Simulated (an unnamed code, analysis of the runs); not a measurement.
**A single-molecule junction: meta-phenylene with thiolate ends, between Au (111) faces with pyramids**

Aim: how well does this molecule conduct, and through which levels?

Main program and level: unnamed code; DFT PBE, plane waves, PAW; relaxation of a junction, electrodes held but for their tips, in the first sound run; inputs show where later runs differ.

**1. Set-up**

The cell holds 101 atoms: 89 Au, 2 S, 6 C and 4 H. Cell: a = 8.825 Å, b = 8.825 Å, c = 36.789 Å, α = 90.0°, β = 90.0°, γ = 60.0°. Electrodes: Au (111) 3x3 face with a four-atom pyramid; the apex atoms were set 8.304 Å apart; the free molecule is Sc1cccc(S)c1. Regions: lower lead, 49 atoms (49 Au); bridge, 12 atoms (2 S, 6 C and 4 H); upper lead, 40 atoms (40 Au). The structure is stacked along c, and the current runs across the ab planes.

**2. Relaxation of the scattering region**

The bridge and the electrodes' tips relax, while 81 atoms stay at the lead's spacing, so that the ends still repeat as a lead.

Input file input.yaml:

```yaml
crystal:
  lattice:
    - [8.8246926292, 0.0, 0.0]
    - [4.4123463146, 7.6424079975, 0.0]
    - [0.0, 0.0, 36.7890126037]
  atoms:
    - { symbol: Au, position: [0.5, 0.5, 0.0] }
    - { symbol: Au, position: [0.5, 0.833333333, 0.0] }
    - { symbol: Au, position: [0.5, 0.166666667, 0.0] }
    - { symbol: Au, position: [0.833333333, 0.5, 0.0] }
    - { symbol: Au, position: [0.833333333, 0.833333333, 0.0] }
    - { symbol: Au, position: [0.833333333, 0.166666667, 0.0] }
    - { symbol: Au, position: [0.166666667, 0.5, 0.0] }
    - { symbol: Au, position: [0.166666667, 0.833333333, 0.0] }
    - { symbol: Au, position: [0.166666667, 0.166666667, 0.0] }
    - { symbol: Au, position: [0.611111111, 0.611111111, 0.065285175] }
    - { symbol: Au, position: [0.611111111, 0.944444444, 0.065285175] }
    - { symbol: Au, position: [0.611111111, 0.277777778, 0.065285175] }
    - { symbol: Au, position: [0.944444444, 0.611111111, 0.065285175] }
    - { symbol: Au, position: [0.944444444, 0.944444444, 0.065285175] }
    - { symbol: Au, position: [0.944444444, 0.277777778, 0.065285175] }
    - { symbol: Au, position: [0.277777778, 0.611111111, 0.065285175] }
    - { symbol: Au, position: [0.277777778, 0.944444444, 0.065285175] }
    - { symbol: Au, position: [0.277777778, 0.277777778, 0.065285175] }
    - { symbol: Au, position: [0.722222222, 0.722222222, 0.13057035] }
    - { symbol: Au, position: [0.722222222, 0.055555556, 0.13057035] }
    - { symbol: Au, position: [0.722222222, 0.388888889, 0.13057035] }
    - { symbol: Au, position: [0.055555556, 0.722222222, 0.13057035] }
    - { symbol: Au, position: [0.055555556, 0.055555556, 0.13057035] }
    - { symbol: Au, position: [0.055555556, 0.388888889, 0.13057035] }
    - { symbol: Au, position: [0.388888889, 0.722222222, 0.13057035] }
    - { symbol: Au, position: [0.388888889, 0.055555556, 0.13057035] }
    - { symbol: Au, position: [0.388888889, 0.388888889, 0.13057035] }
    - { symbol: Au, position: [0.833333333, 0.833333333, 0.195855525] }
    - { symbol: Au, position: [0.833333333, 0.166666667, 0.195855525] }
    - { symbol: Au, position: [0.833333333, 0.5, 0.195855525] }
[... 65 atom lines left out ...]
    - { symbol: Au, position: [0.055555556, 0.722222222, 0.934714825] }
    - { symbol: Au, position: [0.055555556, 0.055555556, 0.934714825] }
    - { symbol: Au, position: [0.055555556, 0.388888889, 0.934714825] }
    - { symbol: Au, position: [0.388888889, 0.722222222, 0.934714825] }
    - { symbol: Au, position: [0.388888889, 0.055555556, 0.934714825] }
    - { symbol: Au, position: [0.388888889, 0.388888889, 0.934714825] }
kpoints:
  mp_grid: { grid: [2, 2, 1] }
scf:
  occupations: { method: fermi_dirac, width: 0.1 }
hamiltonian:
  xc: pbe
relax:
  constraints:
    - { sites: [0, 1, 2, 3, 4, 5, 6, 7, 8, 9, 10, 11, 12, 13, 14, 15, 16, 17, 18, 19, 20, 21, 22, 23, 24, 25, 26, 27, 28, 29, 30, 31, 32, 33, 34, 35, 36, 37, 38, 39, 40, 41, 42, 43, 44, 65, 66, 67, 68, 69, 70, 71, 72, 73, 74, 75, 76, 77, 78, 79, 80, 81, 82, 83, 84, 85, 86, 87, 88, 89, 90, 91, 92, 93, 94, 95, 96, 97, 98, 99, 100] }
  f_tol: 0.05
  max_steps: 35
```

On the command line:

```sh
dft run input.yaml --threads 16 --pin off --max-ram 61440MiB --backend cuda --events-out ev --progress --plain --runs-dir out
```

Planned after this: transmission between the leads; landauer integrals; the molecule alone.

What does the calculation give for the conductance, PBE?

The junction conducts 0.0189 G₀ at 300 K; the nearest peak of T(E) above 0.3 on either side, where the window holds one (others may lie past its ends), lies 0.39 eV below the Fermi level. The thermopower is positive: weighted over the thermal window, the transmission is larger below the Fermi level than above it, as where filled levels of the molecule and its contacts carry the current. Semilocal functionals put a molecule's frontier levels too near the Fermi level, so conductances off resonance usually come out too high.

- HOMO-LUMO gap of the free, neutral molecule: 3.84 eV
- conductance, PBE: 0.0189 G₀ (one error term of 314 %, so a rough value at best)
- thermopower, PBE: 44.7 μV/K (rough, as the conductance is)

The mesh of 6 × 6 points across the current is coarse: where the lead's channel count steps, T(E) can show bumps that belong to the mesh. Transport is coherent and elastic here: the atoms are frozen, so scattering by vibrations plays no part. The free region is short: held atoms still bear up to 0.7 eV/Å after a relaxation. Spin-orbit coupling is left out, which matters for the bands of heavy atoms. One term of the program's error estimate for a conductance, of a junction or of the perfect wire, reaches 314 % in this session. A cell with an odd number of electrons ran without spin; a level of the scatterer near the Fermi level could split if spin were allowed.

Wall times in the study that this comes from, which may hold more runs than are used here (unnamed code, PBE, cutoff 420 eV), all on 1 × NVIDIA GB200 with 16 threads of Arm Neoverse V2, shared host:

| run | formula | atoms | k-mesh | wall time |
| --- | --- | --- | --- | --- |
| relaxation of atoms | H3C3S | 14 | 1×1×1 | 4.7 s |
| relaxation of atoms | H4Au89C6S2 | 101 | 2×2×1 | 16 s |
| SCF, transmission and DOS | H4Au89C6S2 | 101 | 4×4×1 | 8.9 min |

[Logs are printed without paths, hosts, clocks, repeated set-up lines and the standing remarks that a program may print on its own settings, such as how far it seeks lower states.]

[Hosts, paths, dates, database ids (printed as entryN), source tags and the programs' standing remarks are cut or masked in the printed files.]
